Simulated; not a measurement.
# Stack of 1T-ZnBr2 under alpha-Ga2S3 ferroelectric layer, shifted by a third of the diagonal in a perpendicular field, part 2 of 2

What dipole does a perpendicular field induce in the stack of 1T-ZnBr2 under alpha-Ga2S3 ferroelectric layer, shifted by a third of the diagonal, and does the gap follow? A positive field points along +c.

Plane-wave DFT, PBE-D3(BJ), built-in PAW.

So far. Step 2 (Relaxation): The lattice constant a goes from 3.482 to 3.645 Å.

### Step 3. Single point, field 0, start network

A sawtooth potential applies the field, turning back in the middle of the vacuum. With the dipole correction the typed value is the field outside the slab. The induced dipole is small, so the SCF threshold is tight.

The cell differs from the one that the last finished run ended in (c 55.231 → 30.710 Å).

File input.yaml:

```yaml
crystal:
  lattice:
    - [3.6447147922, 0.0, 0.0]
    - [-1.8223573961, 3.1564155996, 0.0]
    - [0.0, 0.0, 30.7103625036]
  atoms:
    - { symbol: Br, position: [0.6666666667, 0.3333333333, 0.2930606892] }
    - { symbol: Zn, position: [0.0, 0.0, 0.3428429411] }
    - { symbol: Br, position: [0.3333333333, 0.6666666667, 0.3925750796] }
    - { symbol: S, position: [0.3333333333, 0.6666666667, 0.5147563504] }
    - { symbol: Ga, position: [0.6666666667, 0.3333333333, 0.548587072] }
    - { symbol: S, position: [0.6666666667, 0.3333333333, 0.6203628439] }
    - { symbol: Ga, position: [0.0, 0.0, 0.6700746123] }
    - { symbol: S, position: [0.3333333333, 0.6666666667, 0.7069393108] }
kpoints:
  mp_grid: { grid: [18, 18, 1] }
  band_path:
    path: [[0, 0, 0], [0.5, 0, 0], [0.33333333, 0.33333333, 0], [0, 0, 0]]
    npoints: 16
hamiltonian:
  xc: pbe
  dispersion: d3bj
scf:
  occupations: { method: fermi_dirac, width: 0.02585 }
  convergence: { dr2_threshold: 1.0e-10 }
efield:
  axis: 3
  dipole_correction: true
  ramp_position: 0.97
  ramp_width: 0.06
  amplitude: 0
output:
  dos: { projected: true, e_range: [-6, 5] }
  write_potential: true
  write_density: true
  volumetric_format: npy
  elf: true
```

On the command line:

```
dft run input.yaml --threads 4 --pin off --max-ram 8192MiB --backend cpu --events-out ev --progress --plain --runs-dir out
```

Numbers of over 12 decimals in the logs are rounded to 6 here.

The program printed:

```text
[...]
Crystal: 8 atoms, lattice volume = 353.299 Å³
Basis set: ecut = 420 eV, 6799 PW (Γ)
Bands: 43, of which v1, the nominal top of the filled ones, is band 35 counted from 1 (34 counted from 0)
Symmetry: 6 space group operations
[...]
k-points: 37 of 324 (time reversal used)
[...]
SCF iter   1: F=—  HF=-19164.973050 eV  |F-HF|=—  |Δ(HF+E_count)|=         —  Δρ=1.05e-3  dr2=1.56e-2  ethr=1.77e-3  p=-0.053 e·Å  D=-2.69e-2 V/Å  ΔV_dip=0.83 eV  dr2_dipole=6.61e-3  V_vac-E_F(+/−)=5.93/5.10 eV  ⟨swp⟩=13.3  Hψ=9202  notcnv=0  defer=11
efield: sawtooth ramp at fractional position 0.9700 (set: `efield.ramp_position`, or a place that a band, a saddle search or an elastic batch's reference lends), width 0.0600; the density the first Hamiltonian is built on has a dipole p = -0.053 e·Å; the dipole correction subtracts the counter field D = -2.69e-2 V/Å, which shifts the + side's vacuum level by +0.83 eV against the − side's; the planar-averaged density in the ramp window peaks in size at 5.8e-6 e/Å³
[...]
SCF iter   2: F=—  HF=-19164.975970 eV  |F-HF|=—  |Δ(HF+E_count)|=   2.92e-3  Δρ=6.87e-4  dr2=7.46e-3  ethr=2.23e-5  p=-0.086 e·Å  D=-4.41e-2 V/Å  ΔV_dip=1.35 eV  dr2_dipole=8.21e-4  V_vac-E_F(+/−)=6.05/4.70 eV  ⟨swp⟩=3.0  Hψ=3605  notcnv=0  defer=140
[...]
SCF iter  12: F=-19164.975120 eV  HF=-19164.975120 eV  |F-HF|=1.13e-10  |Δ(HF+E_count)|=  1.46e-10  Δρ=7.48e-8  dr2=3.34e-11  ethr=1.00e-12  p=-0.090 e·Å  D=-4.62e-2 V/Å  ΔV_dip=1.42 eV  dr2_dipole=3.28e-12  V_vac-E_F(+/−)=6.01/4.59 eV  ⟨swp⟩=14.7  Hψ=5955  notcnv=0
SCF 1 converged in 12 iterations: F = -19164.975120 eV  dr2 = 3.34e-11
[...]
NSCF: frozen V_eff on 49 k-points
efield: sawtooth ramp at fractional position 0.9700 (kept from the solve that this one continues, or follows in the run), width 0.0600; the density the first Hamiltonian is built on has a dipole p = -0.090 e·Å; the dipole correction subtracts the counter field D = -4.62e-2 V/Å, which shifts the + side's vacuum level by +1.42 eV against the − side's; the planar-averaged density in the ramp window peaks in size at 2.4e-6 e/Å³
[...]
SCF converged after 12 iterations
Free energy (F): -19164.975120 eV
[...]
Internal energy: -19164.975120 eV  (E = F + TS)
E sigma→0 (E₀):  -19164.975120 eV
Fermi energy:    0.644502 eV
Dipole field:    D = -0.046236 V/Å  (p = -0.090274 e·Å, saw-weighted, corrected)
Work function:   Φ+ = 6.0105 eV   Φ− = 4.5906 eV
Levels:          The Fermi level and band energies are counted from a zero that moves with the ramp; work functions are not
[...]
--- Band table (eV; the first three rows and the last of 37) ---
  k-point 0: bands = [... 31 lower, -0.5337, -0.5337, -0.4344, -0.4344, 1.4382, 2.2721, 2.7409, 4.1208, ... 4 higher]
  k-point 1: bands = [... 31 lower, -0.8431, -0.7108, -0.4644, -0.3197, 1.6338, 2.4040, 2.9016, 4.2926, ... 4 higher]
  k-point 2: bands = [... 31 lower, -1.1158, -0.9712, -0.6958, -0.2351, 2.0445, 2.7009, 3.1794, 4.3426, ... 4 higher]
  k-point 36: bands = [... 31 lower, -2.3951, -2.2298, -2.0249, -0.5092, 2.3925, 2.6374, 3.1430, 4.6010, ... 4 higher]
```

The job ended after 38 s (4 threads of Arm Neoverse V1, shared host; peak memory 1.1 GiB; 2.5 min of CPU time).

Numbers from this step:

```
gap on the k-mesh                  : 1.651 eV
dipole along the normal            : -0.09027 e·Å
gap along the path                 : 1.651 eV
smallest direct gap along the path : 1.873 eV
step between the vacuum levels     : 1.420 eV
ionisation energy, upper face      : 6.867 eV
electron affinity, upper face      : 5.217 eV
ionisation energy, lower face      : 5.448 eV
gap, the smaller of path and mesh  : 1.651 eV
```

Running mean over a fixed 2.7 Å (it still follows the layers) of the planar mean; the ramp of the sawtooth is left out. Electron's electrostatic potential energy less the Fermi level against z:

z (Å), electron's electrostatic potential energy less the Fermi level (eV) and a bar from the least value:
```
        4       4.59 ###########################
        5       4.59 ###########################
        6       4.56 ###########################
        7       3.86 #########################
        8      -1.02 ##############
        9      -4.73 #####
       10      -6.86 
       11      -6.80 
       12      -4.99 ####
       13      -1.39 #############
       14       2.49 ######################
       15      -1.12 #############
       16      -4.94 ####
       17      -4.43 ######
       18      -2.65 ##########
       19      -2.34 ###########
       20      -4.58 #####
       21      -4.66 #####
       22      -1.66 ############
       23       2.85 #######################
       24       5.75 #############################
       25       6.00 ##############################
       26       6.01 ##############################
       27       6.01 ##############################
```

The density of states has structure finer than the step of the table below, so its rows give means over 0.25 eV, whole bins alone (the curve runs from -6 to 2.79 eV). Peaks (eV: height): -4.870: 9.95, -4.210: 11.2, -4.150: 13.5, -3.050: 15.2, -2.750: 11.8, -1.620: 17.1, 1.770: 10.1.

The density of states by energy, zero at the Fermi level of the run, which the smearing sets inside the gap; means over each step:

```csv
energy (eV),density of states (states/eV a cell)
-5.75,1.74
-5.50,2.43
-5.25,2.56
-5.00,4.04
-4.75,6.13
-4.50,5.28
-4.25,7.89
-4.00,5.83
-3.75,4.71
-3.50,6.18
-3.25,6.91
-3.00,8.03
-2.75,8.76
-2.50,6.55
-2.25,3.86
-2.00,2.43
-1.75,3.71
-1.50,2.89
-1.25,5.42
-1.00,3.08
-0.75,0.0713
-0.50,0
-0.25,0
0.00,0
0.25,0
0.50,0
0.75,0.0137
1.00,0.477
1.25,1.73
1.50,2.99
1.75,5.46
2.00,5.35
2.25,3.76
2.50,3.61
```

Projected DOS per atom over height of the atomic layer and energy from the Fermi level. Layers: Br Zn Br S Ga S Ga S from below.

Ten even steps from '_' (0.00 states/eV) to '@' (2.34 states/eV), each cell a mean:
```
______..::..::..
..==....::......
..==..::==..--::
__::__..::__....
________________
________________
________________
________________
________________
__________**__++
__________++__##
______..__==__@@
::__::..__--__--
@@__@@--__--..--
@@__%%==__--..--
**__++**..::..::
++__==++....__..
**__**++..--..::
--__==++::--....
::__::--::==....
--__--..________
..__..__________
```
Columns: height of the atomic layer (Å) from 9 to 21.7 (not evenly spaced); rows upwards: energy from the Fermi level (eV) from -5.96 to 2.77.

Electronic bands along the path, in eV, zero at the Fermi level of the run, which the smearing sets inside the gap:

```csv
point,band 32,band 33,band 34,band 35,band 36,band 37,band 38,band 39
Γ,-1.18,-1.18,-1.08,-1.08,0.79,1.63,2.10,3.48
halfway,-2.31,-2.29,-1.61,-0.90,1.65,2.20,2.31,3.32
M,-2.75,-2.48,-1.59,-1.09,1.01,1.18,1.39,2.58
halfway,-2.98,-2.77,-2.10,-1.22,1.64,1.74,2.16,3.30
K,-3.04,-2.87,-2.67,-1.15,1.75,1.99,2.50,3.96
halfway,-2.67,-1.91,-1.68,-1.34,2.11,2.39,2.70,3.62
Γ,-1.18,-1.18,-1.08,-1.08,0.79,1.63,2.10,3.48
```

ELF in the ca plane at fractional y = 0.333, with atoms of Br and Ga and S within 0.2 Å of it. It is the smooth field of the valence electrons, not physical close to the nuclei.

Ten even steps from '0' (0.00) to '9' (0.89), each cell a mean:
```
00000000000000125799997411245542000123543222
00000000000000247998689620011110000001222112
00000000000000258992038730000000000000121002
00000000000000258992038730000000000000121002
00000000000000247997579620011110000001222112
00000000000000135799997411234432000123443222
00000000000000002467764211367775100256776421
00000000000000000011211111479986200367777520
00000000000000000001111112489986200377877520
00000000000000001356653111478875200256776421
```
Columns run along c (16.0 Å, from fractional 0.06 to 0.58 of the cell), rows up along a (3.6 Å). Atoms in or near the plane, at fractional coordinates: Br at (0.29, 0.67), Ga at (0.55, 0.67).

Electrostatic potential energy in the ca plane at fractional y = 0.333, with atoms of Br and Ga and S within 0.2 Å of it. With pseudopotentials it is smooth inside the atoms' cores, unlike the true potential.

Values in eV, 6 rows by 16 columns, each cell a mean:
```
-13 -11   2   3   4   5   4   1 -13  -6  -9  -9   1   3   5   6
-34 -29   2   4   5   5   4  -2 -23 -17 -27 -27   2   4   5   6
-31 -26   2   4   4   5   4  -1 -22 -15 -24 -24   2   4   5   6
 -5  -4   1   2   3   5   4   1  -7  -3  -2  -3   1   2   5   6
  4   2  -2  -2   0   5   4  -1   0   3   4   2  -3  -2   3   6
  3   1  -2  -1   1   5   4   0  -1   2   4   2  -2  -1   4   6
```
Columns run along c (16.0 Å, from fractional 0.27 to 0.79 of the cell; values clipped at the 3rd and 97th percentile), rows up along a (3.6 Å). Atoms in or near the plane, at fractional coordinates: Br at (0.29, 0.67), Ga at (0.55, 0.67), S at (0.62, 0.67).

Valence density in the ca plane at fractional y = 0.333, with atoms of Br and Ga and S within 0.2 Å of it. It is the smooth field of the valence electrons, not physical close to the nuclei.

Ten steps, logarithmic in the rise over the least value, from '0' (0 e/Å³) to '9' (26 e/Å³), each cell a mean:
```
12222100001000000000111211111222110111000000
23333100000000000000012453222333210000000000
33233210000000000000014996223323210000000000
33123210000000000000014996223223210000000000
23333100000000000000012564223333210000000000
12322100001000000000111221112222110010000000
01111111111110000000111110000111111111100000
00000111122210000001111100000000011222110000
00000111122210000001111100000000011222110000
01111111111110000000111110000111111111100000
```
Columns run along c (16.0 Å, from fractional 0.27 to 0.79 of the cell), rows up along a (3.6 Å). Atoms in or near the plane, at fractional coordinates: Br at (0.29, 0.67), Ga at (0.55, 0.67), S at (0.62, 0.67).

The gap is 1.65 eV, with the valence edge 6.87 eV and the conduction edge 5.22 eV under the upper vacuum level.

### Step 4. Atoms held, field 0.1 V/Å

input.yaml: that of step 3 with these lines changed.

```diff
@@ -28,7 +28,6 @@
   dipole_correction: true
-  ramp_position: 0.97
-  ramp_width: 0.06
-  amplitude: 0
+  ramp_position: 0.9593
+  ramp_width: 0.0765
+  amplitude: 0.1
 output:
-  dos: { projected: true, e_range: [-6, 5] }
   write_potential: true
@@ -36,2 +35 @@
   volumetric_format: npy
-  elf: true
```

The program printed:

```text
[...]
Crystal: 8 atoms, lattice volume = 353.299 Å³
Basis set: ecut = 420 eV, 6799 PW (Γ)
Bands: 43, of which v1, the nominal top of the filled ones, is band 35 counted from 1 (34 counted from 0)
Symmetry: 6 space group operations
[...]
k-points: 37 of 324 (time reversal used)
[...]
k-point 0: bands = [... 31 lower, -0.4162, -0.4162, -0.3176, -0.3176, 1.5114, 2.1676, 2.8596, 4.0029, ... 4 higher]
  k-point 1: bands = [... 31 lower, -0.7217, -0.5931, -0.3491, -0.2031, 1.7058, 2.3004, 3.0197, 4.1702, ... 4 higher]
  k-point 2: bands = [... 31 lower, -1.0012, -0.8534, -0.5788, -0.1188, 2.1160, 2.5994, 3.2952, 4.4141, ... 4 higher]
  k-point 36: bands = [... 31 lower, -2.5146, -2.2495, -1.9094, -0.3863, 2.4341, 2.5912, 3.2301, 4.6938, ... 4 higher]
[key lines of the parts left out:]
SCF converged after 15 iterations
Free energy (F): -19164.969967 eV
Fermi energy:    0.739059 eV
Dipole field:    D = -0.006540 V/Å  (p = -0.012769 e·Å, saw-weighted, corrected)
```

Elapsed: 40 s, on 4 threads; peak memory 1 GiB; 2.6 min of CPU time.

The dipole is -0.0128 e·Å, 0.0775 e·Å from its value without field, and the gap 1.608 eV.

### Step 5. Atoms held, field -0.1 V/Å

input.yaml: that of step 4 with these lines changed.

```diff
@@ -30,3 +30,3 @@
   ramp_width: 0.0765
-  amplitude: 0.1
+  amplitude: -0.1
 output:
```

The program printed:

```text
[...]
Crystal: 8 atoms, lattice volume = 353.299 Å³
Basis set: ecut = 420 eV, 6799 PW (Γ)
Bands: 43, of which v1, the nominal top of the filled ones, is band 35 counted from 1 (34 counted from 0)
Symmetry: 6 space group operations
[...]
k-points: 37 of 324 (time reversal used)
[...]
k-point 0: bands = [... 31 lower, -0.6471, -0.6471, -0.5430, -0.5430, 1.3667, 2.3856, 2.6285, 4.1671, ... 4 higher]
  k-point 1: bands = [... 31 lower, -0.9587, -0.8228, -0.5732, -0.4297, 1.5628, 2.5173, 2.7896, 4.3332, ... 4 higher]
  k-point 2: bands = [... 31 lower, -1.2228, -1.0832, -0.8065, -0.3449, 1.9727, 2.8127, 3.0706, 4.2655, ... 4 higher]
  k-point 36: bands = [... 31 lower, -2.2699, -2.1721, -2.1327, -0.6256, 2.3066, 2.7401, 3.0619, 4.5146, ... 4 higher]
[key lines of the parts left out:]
SCF converged after 15 iterations
Free energy (F): -19164.988020 eV
Fermi energy:    0.553938 eV
Dipole field:    D = -0.085909 V/Å  (p = -0.167733 e·Å, saw-weighted, corrected)
```

The job ended after 40 s (4 threads; peak memory 1 GiB; 2.6 min of CPU time).

The dipole is -0.168 e·Å, -0.0775 e·Å from its value without field, and the gap 1.689 eV.

### Step 6. Response, atoms held

This step: plane-wave DFT, PBE-D3(BJ), built-in PAW; response to a field along the normal, atoms held.

The dipoles give the slope, and the difference of two potentials shows where the field is screened.

Numbers from this step:

```
equivalent conductor thickness p/(ε₀AE) : 12.19 Å
distance between the outer atoms        : 12.71 Å
```

The dipole of the cell by applied field:

```csv
applied field (V/Å),dipole of the cell (e·Å)
-0.1000,-0.168
0.0000,-0.0903
0.1000,-0.0128
```

Local field over the applied field, running mean. From the potentials at -0.1 and 0.1 V/Å; running mean over 2.8 Å. Table of local field over applied field by z:

```csv
z (Å),local field over applied field
5,0.997
6,0.969
7,0.809
8,0.502
9,0.238
10,0.146
11,0.143
12,0.220
13,0.434
14,0.552
15,0.404
16,0.185
17,0.113
18,0.0995
19,0.0794
20,0.0636
21,0.112
22,0.287
23,0.601
24,0.880
25,0.983
26,0.998
```

The induced electron density oscillates, so the rows of the table below give means over windows of 1 Å about each position, cut where the curve ends. Its maxima inside the range that stand out by 2 % of the span (Å: e/Å³ per V/Å): 8.1: 0.00367, 11.1: 0.00156, 14.9: 0.00346, 17.8: 0.00116, 18.9: 9.9e-4, 20.6: 0.00109. Its minima: 10.0: -0.00158, 12.9: -0.00357, 16.9: -0.00166, 18.5: 2.1e-4, 19.8: -0.00175, 22.6: -0.00361.

Electrons, planar mean, per unit field. Induced electron density against z; means over each step:

z (Å), induced electron density (e/Å³ per V/Å) and a bar from the least value:
```
        5    0.00001 ###############
        6    0.00014 ###############
        7    0.00109 ####################
        8    0.00311 ##############################
        9    0.00083 ###################
       10   -0.00097 ##########
       11    0.00096 ###################
       12   -0.00064 ###########
       13   -0.00291 
       14    0.00027 ################
       15    0.00282 #############################
       16    0.00060 ##################
       17   -0.00091 ##########
       18    0.00077 ##################
       19    0.00032 ################
       20   -0.00065 ###########
       21    0.00036 ################
       22   -0.00176 ######
       23   -0.00274 #
       24   -0.00061 ###########
       25   -0.00007 ##############
       26   -0.00001 ##############
```

The smaller of the gaps on the path and on the k-mesh, counted as 0 under 0.03 eV. The gap by applied field:

```csv
applied field (V/Å),gap (eV)
-0.1000,1.69
0.0000,1.65
0.1000,1.61
```

By hand: between -0.1 and 0.1 V/Å the dipole changes by 0.1550 e·Å, a slope of 0.7748 e·Å²/V. A perfect conductor of thickness t has p = ε₀AEt, so t = 180.95 × 0.7748 / 11.504 = 12.19 Å (e/ε₀ = 180.95 V·Å, A in Å²).

The induced dipole is that of a conductor 12.19 Å thick.

### Step 7. Results

```
gap without field                          : 1.65 eV
ionisation energy, upper face              : 6.87 eV
electron affinity, upper face              : 5.22 eV
step between the vacuum levels             : 1.42 eV
equivalent conductor thickness, atoms held : 12.2 Å
```

In words: The induced dipole equals that of a perfect conductor 12.19 Å thick, while the outer atoms lie 12.71 Å apart; an out-of-plane ε follows only once a thickness t is chosen, by 1 − 1/ε = 12.19 Å / t. The two faces differ: the vacuum level above lies 1.42 eV higher than the one below. The gap goes from 1.65 eV to 1.69 eV at -0.1 V/Å. Semilocal functionals give gaps that are too small, and excitons are not included. Spin-orbit coupling is left out.

[Logs are printed without paths, hosts, clocks, repeated set-up lines and the standing remarks that a program may print on its own settings, such as how far it seeks lower states.]

[Hosts, paths, dates, database ids (printed as entryN), source tags and the programs' standing remarks are cut or masked in the printed files.]

[Maps of the electrostatic potential energy from the program leave out the sawtooth potential of an applied field or a dipole correction, so their vacuum need not be flat; planar profiles and work functions include it.]
